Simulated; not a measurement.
**SiC/NbB2: a contact from a semiconductor to a metal**

Wanted: barrier heights, local density of states and T(E) for SiC/NbB2. The semiconductor is SiC zinc blende(111), undoped, with its far face capped by hydrogen, and the metal is NbB2 AlB2(0001), in direct contact. After relaxation the nearest pair at the metal is B–Si at 2.89 Å, at a slant, too long for a bond. The common net has a side of 3.097 Å, which strains the semiconductor by +0.0 % and the metal by -0.4 %, against typed lattice constants near PBE's. The first steps treat the bulk crystals alone.

Method: PBE DFT, plane waves, PAW files, in the first sound run; inputs show where later runs differ.

### Step 1. The structure

It takes space group F-43m (No. 216, cubic). Conventional cell: a = 4.380 Å, b = 4.380 Å, c = 4.380 Å, α = 90.00°, β = 90.00°, γ = 90.00°. Nearest to Si lie 4 C at 1.90 Å. Nearest to C lie 4 Si at 1.90 Å. Farther neighbours are not listed.

### Step 2. Layer spacing of the electrode, 6 atoms, electrode SiC zinc blende(111)

The electrode is held to the junction's net and relaxed along the normal; its spacing is used for the ideal lead layers.

Contents of input.yaml:

```yaml
crystal:
  lattice:
    - [3.097, 0.0, 0.0]
    - [-1.5485, 2.6820806755, 0.0]
    - [0.0, 0.0, 7.5866014998]
  atoms:
    - { symbol: Si, position: [0.0, 0.0, 0.0] }
    - { symbol: C, position: [0.0, 0.0, 0.25] }
    - { symbol: Si, position: [0.3333333333, 0.6666666667, 0.3333333333] }
    - { symbol: C, position: [0.3333333333, 0.6666666667, 0.5833333333] }
    - { symbol: Si, position: [0.6666666667, 0.3333333333, 0.6666666667] }
    - { symbol: C, position: [0.6666666667, 0.3333333333, 0.9166666667] }
kpoints:
  mp_grid: { grid: [12, 12, 4] }
scf:
  occupations: { method: fermi_dirac, width: 0.1 }
  max_iter: 150
hamiltonian:
  xc: pbe
relax:
  f_tol: 0.01
  max_steps: 40
  cell: { fix: [a, b, angles] }
```

On the command line:

```bash
$ dft run input.yaml --threads 4 --pin off --max-ram 10240MiB --backend cpu --events-out ev --progress --plain --runs-dir out
```

Numbers of over 12 decimals in the logs are rounded to 6 here.

The program printed:

```text
Engine: dft, aarch64-unknown-linux-gnu
Pseudopotentials: kind: paw
Pseudopotential: Si, paw, valence charge 4, recommended cutoff 420 eV (normal), Si.paw
Pseudopotential: C, paw, valence charge 4, recommended cutoff 420 eV (normal), C.paw
Functional definition: PBE
  parameter kappa = 0.804
  parameter beta = 0.066725
  exchange = pbe_x(kappa = kappa, mu = beta*pi^2/3)
  correlation = pbe_c(beta = beta)
Crystal: 6 atoms, lattice volume = 63.017 Å³
Basis set: ecut = 420 eV, 1225 PW (Γ), exchange–correlation on 48×48×108 points (8 copies of the dense FFT grid, shifted against one another)
Bands: 18, of which v1, the nominal top of the filled ones, is band 12 counted from 1 (11 counted from 0)
Symmetry: 18 space group operations
Space group: R3m (ITA 160), of the structure as read, at distance tolerance 4.0e-5 Å
k-points: 69 of 576 (time reversal used)
Non-local potential: Si, projectors of the file, l = 0: 2, l = 1: 2, l = 2: 2
Non-local potential: C, projectors of the file, l = 0: 2, l = 1: 2, l = 2: 1
PAW form: soft (Blöchl's): semilocal exchange-correlation on the pseudo side does not see the compensation charge
PAW one-centre angular grid: Si, 110 points (default); XC on 64 Gauss nodes
PAW one-centre angular grid: C, 110 points (default); XC on 64 Gauss nodes
Initial density: superposition of atomic densities (neutral atoms: chi_scale 0, normalization atom), corrected by the library's trained network
Initial wavefunctions: pseudopotential atomic-orbital guess
Functional: x = pbe(κ = 0.804, μ = 0.219515), c = pbe(β = 0.066725)
SCF iter   1: F=—  HF=-2661.480583 eV  |F-HF|=—  |Δ(HF+E_count)|=         —  Δρ=2.38e-3  dr2=3.80e-3  ethr=1.77e-3  ⟨swp⟩=5.7  Hψ=7146  notcnv=0
preconditioner: auto → none  [insulator: Δε(μ)=1.348 eV  Ē_g=11.854 eV  σ=0.100 eV  W_gap=1.00  n_scr=4 (ndim 8)  ℏωp=22.9 eV  f_vac=0.000  D(μ)=0.00/eV (n_scr^D=0)  ε∞_Penn≈4.7]
SCF iter   2: F=—  HF=-2661.480514 eV  |F-HF|=—  |Δ(HF+E_count)|=   6.86e-5  Δρ=5.54e-4  dr2=5.85e-5  ethr=1.58e-5  ⟨swp⟩=2.3  Hψ=2590  notcnv=0
SCF iter   3: F=—  HF=-2661.480679 eV  |F-HF|=—  |Δ(HF+E_count)|=   1.65e-4  Δρ=2.58e-4  dr2=1.20e-5  ethr=2.44e-7  ⟨swp⟩=2.8  Hψ=1980  notcnv=0
iter 4 did not close the SCF: its close was put off for the readings that it lacked (scf_convergence_deferred on its scf_iter line)
SCF iter   4: F=-2661.480725 eV  HF=-2661.480725 eV  |F-HF|=1.88e-7  |Δ(HF+E_count)|=   4.61e-5  Δρ=1.36e-5  dr2=5.17e-8  ethr=5.01e-8  ⟨swp⟩=2.0  Hψ=1946  notcnv=0
iter 5 did not close the SCF: its close was put off for the readings that it lacked (scf_convergence_deferred on its scf_iter line)
SCF iter   5: F=-2661.480725 eV  HF=-2661.480725 eV  |F-HF|=7.41e-10  |Δ(HF+E_count)|=   2.12e-7  Δρ=1.49e-6  dr2=9.24e-10  ethr=2.16e-10  ⟨swp⟩=2.0  Hψ=1968  notcnv=0
SCF iter   6: F=-2661.480725 eV  HF=-2661.480725 eV  |F-HF|=3.09e-11  |Δ(HF+E_count)|=  8.72e-10  Δρ=2.40e-7  dr2=2.16e-11  ethr=3.85e-12  ⟨swp⟩=1.4  Hψ=3467  notcnv=0
SCF 1 converged in 6 iterations: F = -2661.480725 eV  dr2 = 2.16e-11
  greatest PAW one-centre occupation: 0.643 electrons in one spin orbital (limit 2), on the C atom at site 5 (counted from 0), in its partial waves of l = 0
relax step   1: F+E_penalty+E_count = -2661.48072521 eV  Δ(F+E_penalty+E_count) = +0.000e0 eV  max|allowed force component| = 6.019e-4 eV/Å  Δτ_max = 0.0000 Å  P = -0.028 GPa  Ω = 63.017 Å³  fix = [a, b, alpha, beta, gamma]  reactions: a -0.015, b -0.015 GPa  (6 SCF iters, dr2 threshold 1.00e-7 eV, accepted)
Crystal: 6 atoms, lattice volume = 63.013 Å³
Initial density: handed on by an earlier stage of this run
Initial wavefunctions: those handed on with the density
iter 1 solved again at ethr=1.37e-9 eV; its pass at ethr=3.10e-3 eV (dr2=3.29e-7 eV) is discarded
SCF iter   1: F=—  HF=-2661.480711 eV  |F-HF|=—  |Δ(HF+E_count)|=         —  Δρ=2.20e-5  dr2=3.34e-7  ethr=1.37e-9  ⟨swp⟩=2.7  Hψ=6870  notcnv=0
preconditioner: auto → none  [insulator: Δε(μ)=1.373 eV  Ē_g=11.864 eV  σ=0.100 eV  W_gap=1.00  n_scr=4 (ndim 8)  ℏωp=22.9 eV  f_vac=0.000  D(μ)=0.00/eV (n_scr^D=0)  ε∞_Penn≈4.7]
SCF iter   2: F=—  HF=-2661.480735 eV  |F-HF|=—  |Δ(HF+E_count)|=   2.39e-5  Δρ=5.92e-6  dr2=1.72e-8  ethr=1.37e-9  ⟨swp⟩=2.0  Hψ=2070  notcnv=0
iter 3 did not close the SCF: its close was put off for the readings that it lacked (scf_convergence_deferred on its scf_iter line)
SCF iter   3: F=-2661.480735 eV  HF=-2661.480735 eV  |F-HF|=8.64e-11  |Δ(HF+E_count)|=   4.45e-9  Δρ=1.91e-6  dr2=1.30e-9  ethr=7.19e-11  ⟨swp⟩=2.1  Hψ=2054  notcnv=0
iter 4 did not close the SCF: its close was put off for the readings that it lacked (scf_convergence_deferred on its scf_iter line)
SCF iter   4: F=-2661.480735 eV  HF=-2661.480735 eV  |F-HF|=1.64e-11  |Δ(HF+E_count)|=  2.50e-11  Δρ=3.09e-7  dr2=2.37e-11  ethr=5.40e-12  ⟨swp⟩=2.0  Hψ=2072  notcnv=0
iter 5 did not close the SCF: its close was put off for the readings that it lacked (scf_convergence_deferred on its scf_iter line)
SCF iter   5: F=-2661.480735 eV  HF=-2661.480735 eV  |F-HF|=9.09e-13  |Δ(HF+E_count)|=  1.86e-11  Δρ=2.91e-8  dr2=3.26e-13  ethr=1.00e-12  ⟨swp⟩=1.0  Hψ=1242  notcnv=0
iter 6 did not close the SCF: its close was put off for the readings that it lacked (scf_convergence_deferred on its scf_iter line)
SCF iter   6: F=-2661.480735 eV  HF=-2661.480735 eV  |F-HF|=4.55e-13  |Δ(HF+E_count)|=  4.55e-13  Δρ=5.73e-9  dr2=1.10e-14  ethr=1.00e-12  ⟨swp⟩=1.0  Hψ=1242  notcnv=0
SCF iter   7: F=-2661.480735 eV  HF=-2661.480735 eV  |F-HF|=0.00e0  |Δ(HF+E_count)|=  1.36e-12  Δρ=1.24e-9  dr2=7.56e-16  ethr=1.00e-12  ⟨swp⟩=1.0  Hψ=2760  notcnv=0
SCF 2 converged in 7 iterations: F = -2661.480735 eV  dr2 = 7.56e-16
relax step   2: F+E_penalty+E_count = -2661.48073472 eV  Δ(F+E_penalty+E_count) = -9.504e-6 eV  max|allowed force component| = 1.022e-3 eV/Å  Δτ_max = 0.0000 Å  P = -0.011 GPa  Ω = 63.013 Å³  energy of the carried Pulay correction = +8.637e-6 eV  fix = [a, b, alpha, beta, gamma]  reactions: a -0.010, b -0.010 GPa  (7 SCF iters, dr2 threshold 7.10e-9 eV, accepted)
Initial wavefunctions: pseudopotential atomic-orbital guess (no wavefunctions were taken with the density)
iter 1 solved again at ethr=7.88e-8 eV; its pass at ethr=3.10e-3 eV (dr2=1.89e-5 eV) is discarded
SCF iter   1: F=—  HF=-2661.480711 eV  |F-HF|=—  |Δ(HF+E_count)|=         —  Δρ=4.10e-6  dr2=4.73e-9  ethr=7.88e-8  ⟨swp⟩=3.0  Hψ=10492  notcnv=0
eigensolver tolerance schedule: the retry pair's looser diagonalisation over-reported the residual by 3996.91 of it (diagonalisation noise at 0.11 of the residual, at the tolerance the schedule requests for it); recorded, not acted on — ethr = c·dr2/N_el stays at c = 1.0e-1
SCF iter   2: F=—  HF=-2661.480735 eV  |F-HF|=—  |Δ(HF+E_count)|=   2.40e-5  Δρ=2.24e-6  dr2=1.79e-9  ethr=1.97e-11  ⟨swp⟩=3.0  Hψ=2815  notcnv=0
SCF iter   3: F=—  HF=-2661.480735 eV  |F-HF|=—  |Δ(HF+E_count)|=  2.13e-10  Δρ=1.44e-6  dr2=6.54e-10  ethr=7.44e-12  ⟨swp⟩=1.0  Hψ=1242  notcnv=0
SCF iter   4: F=—  HF=-2661.480735 eV  |F-HF|=—  |Δ(HF+E_count)|=  4.27e-11  Δρ=9.20e-7  dr2=2.44e-10  ethr=2.73e-12  ⟨swp⟩=1.0  Hψ=1242  notcnv=0
SCF iter   5: F=—  HF=-2661.480735 eV  |F-HF|=—  |Δ(HF+E_count)|=  1.82e-12  Δρ=7.00e-7  dr2=1.37e-10  ethr=1.02e-12  ⟨swp⟩=1.0  Hψ=1242  notcnv=0
SCF iter   6: F=—  HF=-2661.480735 eV  |F-HF|=—  |Δ(HF+E_count)|=  9.09e-13  Δρ=5.39e-7  dr2=8.16e-11  ethr=1.00e-12  ⟨swp⟩=1.0  Hψ=1242  notcnv=0
iter 7 did not close the SCF: its close was put off for the readings that it lacked (scf_convergence_deferred on its scf_iter line)
SCF iter   7: F=-2661.480735 eV  HF=-2661.480735 eV  |F-HF|=1.82e-12  |Δ(HF+E_count)|=  9.09e-13  Δρ=2.86e-7  dr2=2.31e-11  ethr=1.00e-12  ⟨swp⟩=1.0  Hψ=1242  notcnv=0
iter 8 did not close the SCF: its close was put off for the readings that it lacked (scf_convergence_deferred on its scf_iter line)
SCF iter   8: F=-2661.480735 eV  HF=-2661.480735 eV  |F-HF|=4.55e-13  |Δ(HF+E_count)|=  9.09e-13  Δρ=1.04e-7  dr2=3.04e-12  ethr=1.00e-12  ⟨swp⟩=1.0  Hψ=1242  notcnv=0
iter 9 did not close the SCF: its close was put off for the readings that it lacked (scf_convergence_deferred on its scf_iter line)
SCF iter   9: F=-2661.480735 eV  HF=-2661.480735 eV  |F-HF|=4.55e-13  |Δ(HF+E_count)|=  9.09e-13  Δρ=3.64e-8  dr2=3.63e-13  ethr=1.00e-12  ⟨swp⟩=1.0  Hψ=1242  notcnv=0
iter 10 did not close the SCF: its close was put off for the readings that it lacked (scf_convergence_deferred on its scf_iter line)
SCF iter  10: F=-2661.480735 eV  HF=-2661.480735 eV  |F-HF|=1.36e-12  |Δ(HF+E_count)|=  4.55e-13  Δρ=3.81e-10  dr2=8.67e-17  ethr=1.00e-12  ⟨swp⟩=1.0  Hψ=1242  notcnv=0
SCF iter  11: F=-2661.480735 eV  HF=-2661.480735 eV  |F-HF|=9.09e-13  |Δ(HF+E_count)|=  9.09e-13  Δρ=4.02e-10  dr2=8.26e-17  ethr=1.00e-12  ⟨swp⟩=1.0  Hψ=2766  notcnv=0
SCF 3 converged in 11 iterations: F = -2661.480735 eV  dr2 = 8.26e-17
relax step   3: F+E_penalty+E_count = -2661.48073472 eV  Δ(F+E_penalty+E_count) = +2.274e-12 eV  max|allowed force component| = 1.022e-3 eV/Å  Δτ_max = 0.0000 Å  P = -0.012 GPa  Ω = 63.013 Å³  fix = [a, b, alpha, beta, gamma]  reactions: a -0.011, b -0.011 GPa  stress off target by 1.37e-2 GPa on what of the cell is left free  SCF on the basis re-selected at this cell (its energy is not comparable with the rows above)  (11 SCF iters)
basis re-selected at this cell: Δ(F+E_penalty+E_count) = +2.274e-12 eV, ΔP = -0.000 GPa vs the last step (what re-selecting the basis moved, of the pressure what is left beyond the Pulay correction that the steps carried, after the strain that the cell walked since its last selection, with what the two solves' SCF thresholds leave and, on support functions, any second-order correction that the steps lacked; it is no  [...]
SCF converged after 11 iterations
Free energy (F): -2661.480735 eV
Harris-Foulkes:  -2661.480735 eV  (|F-HF|=9.09e-13)
Internal energy: -2661.480680 eV  (E = F + TS)
E sigma→0 (E₀):  -2661.480708 eV
Entropy (-TS):   -0.000054 eV (-0.009 meV/atom)
Fermi energy:    10.071551 eV
--- Per-component energies (eV) ---
  E_band       = 82.509951
  E_kinetic    = 404.742827
  E_local      = -315.956988  (includes V_loc(G=0)·N_el)
  E_nonlocal   = 154.990211
  E_hartree    = 96.611039
  E_xc         = -315.708293
  E_vxc        = -327.066085  (∫ρ·V_xc dr)
  E_paw        = -1836.062422  (= ΣΔE_a)
  E_vpaw       = -27.422126  (= ΣTr[D̂ρ^β])
  E_aug_tail   = 0.000034  (compensation charges beyond the density's cutoff)
  E_ewald      = -850.097088
  E_smearing   = -0.000054  (= −TS)
  E_closure    = 0.000000  (closes the sum)
  Σ components = -2661.480735   (vs F -2661.480735, Δ=0.00e0)
--- Forces (eV/Å), atoms counted from 1 ---
  atom   1  Si    -0.00000000     0.00000000     0.00102225
  atom   2  C      0.00000000    -0.00000000    -0.00102214
  atom   3  Si    -0.00000000     0.00000000     0.00102225
  atom   4  C      0.00000000    -0.00000000    -0.00102214
  atom   5  Si    -0.00000000     0.00000000     0.00102225
  atom   6  C      0.00000000    -0.00000000    -0.00102214
  max |Σ_I F_I| component: 3.54e-7 eV/Å
--- Stress (GPa, compression-positive) ---
       -0.010601       0.000000      -0.000000
        0.000000      -0.010601      -0.000000
       -0.000000      -0.000000      -0.013740
  P = ⅓ Tr σ = -0.0116 GPa (-0.116 kbar)
--- Relaxed structure (2 steps of the walk, 2 accepted, 1 SCFs on fresh bases) ---
  F+E_penalty+E_count = -2661.48073472 eV   max|allowed force component| = 1.022e-3 eV/Å   (the final SCF, on the basis selected at the relaxed cell)
  cell:  # Å, volume = 63.0125 Å³
    - [3.097000, 0, 0]
    - [-1.548500, 2.682081, 0]
    - [0, 0, 7.586017]
  atoms:
    - { symbol: Si, position: [0, 0, -3.873759538431512e-6] }
    - { symbol: C, position: [0, 0, 0.250004] }
    - { symbol: Si, position: [0.333333, 0.666667, 0.333329] }
    - { symbol: C, position: [0.333333, 0.666667, 0.583337] }
    - { symbol: Si, position: [0.666667, 0.333333, 0.666663] }
    - { symbol: C, position: [0.666667, 0.333333, 0.916671] }
```

It took 5.9 s on 4 threads of Arm Neoverse V2, shared host; peak memory 0.43 GiB.

Little changed from the start: no atom moved by 0.005 Å and no cell edge by 0.1 %.

Numbers from this step:

```
free energy  : -2661.4807 eV
Fermi energy : 10.07 eV
pressure     : -0.01165 GPa
```

### Step 3. The strained electrode, 3 atoms, electrode NbB2 AlB2(0001)

System of this step: NbB2. Symmetry: P6/mmm, No. 191, hexagonal system. Conventional cell: a = 3.097 Å, b = 3.097 Å, c = 3.330 Å, α = 90.00°, β = 90.00°, γ = 120.00°. Nearest to Nb lie 12 B at 2.44 Å. Nearest to B lie 3 B at 1.79 Å and 6 Nb at 2.44 Å. Farther neighbours are not listed.

The electrode is held to the junction's net and relaxed along the normal; its spacing is used for the ideal lead layers.

input.yaml, the sections that differ from step 2:

```yaml
crystal:
  lattice:
    - [3.097, 0.0, 0.0]
    - [-1.5485, 2.6820806755, 0.0]
    - [0.0, 0.0, 3.3297144695]
  atoms:
    - { symbol: Nb, position: [0.0, 0.0, 0.0] }
    - { symbol: B, position: [0.3333333333, 0.6666666667, 0.5] }
    - { symbol: B, position: [0.6666666667, 0.3333333333, 0.5] }
kpoints:
  mp_grid: { grid: [12, 12, 9] }
# scf, hamiltonian, relax: as in step 2
```

The program printed:

```text
[...]
Crystal: 3 atoms, lattice volume = 27.658 Å³
Basis set: ecut = 420 eV, 551 PW (Γ), exchange–correlation on 48×48×48 points (8 copies of the dense FFT grid, shifted against one another)
Bands: 14, of which v1, the nominal top of the filled ones, is band 10 counted from 1 (9 counted from 0)
Symmetry: 24 space group operations
[...]
k-points: 95 of 1296
[...]
SCF iter   1: F=—  HF=-4866.323134 eV  |F-HF|=—  |Δ(HF+E_count)|=         —  Δρ=1.35e-3  dr2=2.68e-4  ethr=1.77e-3  ⟨swp⟩=5.1  Hψ=7097  notcnv=0
[...]
SCF iter   6: F=-4866.322923 eV  HF=-4866.322923 eV  |F-HF|=1.68e-9  |Δ(HF+E_count)|=   2.40e-8  Δρ=4.29e-6  dr2=2.45e-9  ethr=2.91e-10  ⟨swp⟩=1.9  Hψ=4589  notcnv=0
SCF 1 converged in 6 iterations: F = -4866.322923 eV  dr2 = 2.45e-9
[...]
relax step   1: F+E_penalty+E_count = -4866.32292314 eV  Δ(F+E_penalty+E_count) = +0.000e0 eV  max|allowed force component| = 3.824e-16 eV/Å  Δτ_max = 0.0000 Å  P = +2.164 GPa  Ω = 27.658 Å³  fix = [a, b, alpha, beta, gamma]  reactions: a +2.456, b +2.456 GPa  (6 SCF iters, dr2 threshold 1.00e-7 eV, accepted)
Crystal: 3 atoms, lattice volume = 27.786 Å³
Basis set: ecut = 420 eV, 563 PW (Γ), exchange–correlation on 48×48×48 points (8 copies of the dense FFT grid, shifted against one another)
[...]
SCF iter   6: F=-4866.323204 eV  HF=-4866.323204 eV  |F-HF|=5.46e-12  |Δ(HF+E_count)|=  8.28e-11  Δρ=2.15e-7  dr2=8.87e-12  ethr=2.45e-12  ⟨swp⟩=1.0  Hψ=3690  notcnv=0
SCF 2 converged in 6 iterations: F = -4866.323204 eV  dr2 = 8.87e-12
relax step   2: F+E_penalty+E_count = -4866.32320431 eV  Δ(F+E_penalty+E_count) = -2.812e-4 eV  max|allowed force component| = 2.498e-16 eV/Å  Δτ_max = 0.0000 Å  P = +0.900 GPa  Ω = 27.786 Å³  energy of the carried Pulay correction = -1.598e-4 eV  fix = [a, b, alpha, beta, gamma]  reactions: a +1.583, b +1.583 GPa  (6 SCF iters, dr2 threshold 3.00e-7 eV, accepted)
Crystal: 3 atoms, lattice volume = 27.757 Å³
[...]
SCF iter   6: F=-4866.323283 eV  HF=-4866.323283 eV  |F-HF|=3.64e-12  |Δ(HF+E_count)|=  9.09e-13  Δρ=4.78e-8  dr2=4.33e-13  ethr=1.00e-12  ⟨swp⟩=1.0  Hψ=3040  notcnv=0
SCF 3 converged in 6 iterations: F = -4866.323283 eV  dr2 = 4.33e-13
relax step   3: F+E_penalty+E_count = -4866.32328305 eV  Δ(F+E_penalty+E_count) = -7.874e-5 eV  max|allowed force component| = 3.793e-16 eV/Å  Δτ_max = 0.0000 Å  P = +1.184 GPa  Ω = 27.757 Å³  energy of the carried Pulay correction = -1.236e-4 eV  fix = [a, b, alpha, beta, gamma]  reactions: a +1.779, b +1.779 GPa  (6 SCF iters, dr2 threshold 3.00e-7 eV, accepted)
[...]
SCF iter   8: F=-4866.323411 eV  HF=-4866.323411 eV  |F-HF|=9.09e-13  |Δ(HF+E_count)|=  9.09e-13  Δρ=1.59e-10  dr2=6.31e-18  ethr=1.00e-12  ⟨swp⟩=1.6  Hψ=3126  notcnv=0
SCF 4 converged in 8 iterations: F = -4866.323411 eV  dr2 = 6.31e-18
relax step   4: F+E_penalty+E_count = -4866.32341099 eV  Δ(F+E_penalty+E_count) = -1.279e-4 eV  max|allowed force component| = 3.793e-16 eV/Å  Δτ_max = 0.0000 Å  P = +1.190 GPa  Ω = 27.757 Å³  fix = [a, b, alpha, beta, gamma]  reactions: a +1.782, b +1.782 GPa  stress off target by 5.87e-3 GPa on what of the cell is left free  SCF on the basis re-selected at this cell (its energy is not comparable with the rows above)  (8 SCF iters)
basis re-selected at this cell: Δ(F+E_penalty+E_count) = -1.279e-4 eV, ΔP = +0.006 GPa vs the last step (what re-selecting the basis moved, of the pressure what is left beyond the Pulay correction that the steps carried, after the strain that the cell walked since its last selection, with what the two solves' SCF thresholds leave and, on support functions, any second-order correction that the steps lacked; it is no m [...]
SCF converged after 8 iterations
Free energy (F): -4866.323411 eV
[...]
Internal energy: -4866.289981 eV  (E = F + TS)
E sigma→0 (E₀):  -4866.306696 eV
Entropy (-TS):   -0.033430 eV (-11.143 meV/atom)
Fermi energy:    18.394717 eV
[...]
--- Stress (GPa, compression-positive) ---
        1.782196       0.000000      -0.000000
       -0.000000       1.782196      -0.000000
       -0.000000      -0.000000       0.005873
  P = ⅓ Tr σ = 1.1901 GPa (11.901 kbar)
--- Relaxed structure (3 steps of the walk, 3 accepted, 1 SCFs on fresh bases) ---
[...]
cell:  # Å, volume = 27.7567 Å³
    - [3.097000, 0, 0]
    - [-1.548500, 2.682081, 0]
    - [0, 0, 3.341604]
  atoms:
    - { symbol: Nb, position: [0, 0, 0] }
    - { symbol: B, position: [0.333333, 0.666667, 0.5] }
    - { symbol: B, position: [0.666667, 0.333333, 0.5] }
```

Run time: 2.1 s. Hardware: 4 threads; peak memory 0.34 GiB; 7.3 s of CPU time.

Relaxation path:

```
step  energy less that of the first step (eV)  largest force component (eV/Å)  pressure (GPa)  volume (Å³)
   1                                   0.0000                          0.0000            2.16        27.66
   2                                  -0.0003                          0.0000            0.90        27.79
   3                                  -0.0004                          0.0000            1.18        27.76
  4*                                  -0.0005                          0.0000            1.19        27.76
```

Relaxation steps marked * repeat the geometry before them on a plane-wave basis chosen anew for their cell, so energy and pressure can jump there.

Forces are held to the 24 operations that the run works with; a distortion that breaks them can't arise in this run.

```
conventional cell, symmetrised  before  after  change
                         a (Å)   3.097  3.097  -0.0 %
                         b (Å)   3.097  3.097  -0.0 %
                         c (Å)   3.330  3.342  +0.4 %
              volume (Å³/atom)    9.22   9.25  +0.4 %
```

The relaxed structure:

```xyz
3
Lattice="3.0970 0.0000 0.0000 -1.5485 2.6821 0.0000 0.0000 0.0000 3.3416" Properties=species:S:1:pos:R:3 pbc="T T T"
Nb    0.0000    0.0000    0.0000
B     0.0000    1.7881    1.6708
B     1.5485    0.8940    1.6708
```

This step gave:

| Item | Value |
| --- | --- |
| free energy | -4866.3234 eV |
| Fermi energy | 18.39 eV |
| pressure | 1.190 GPa |

(Continued in part 2 of 5.)

[Logs are printed without paths, hosts, clocks, repeated set-up lines and the standing remarks that a program may print on its own settings, such as how far it seeks lower states.]

[Hosts, paths, dates, database ids (printed as entryN), source tags and the programs' standing remarks are cut or masked in the printed files.]
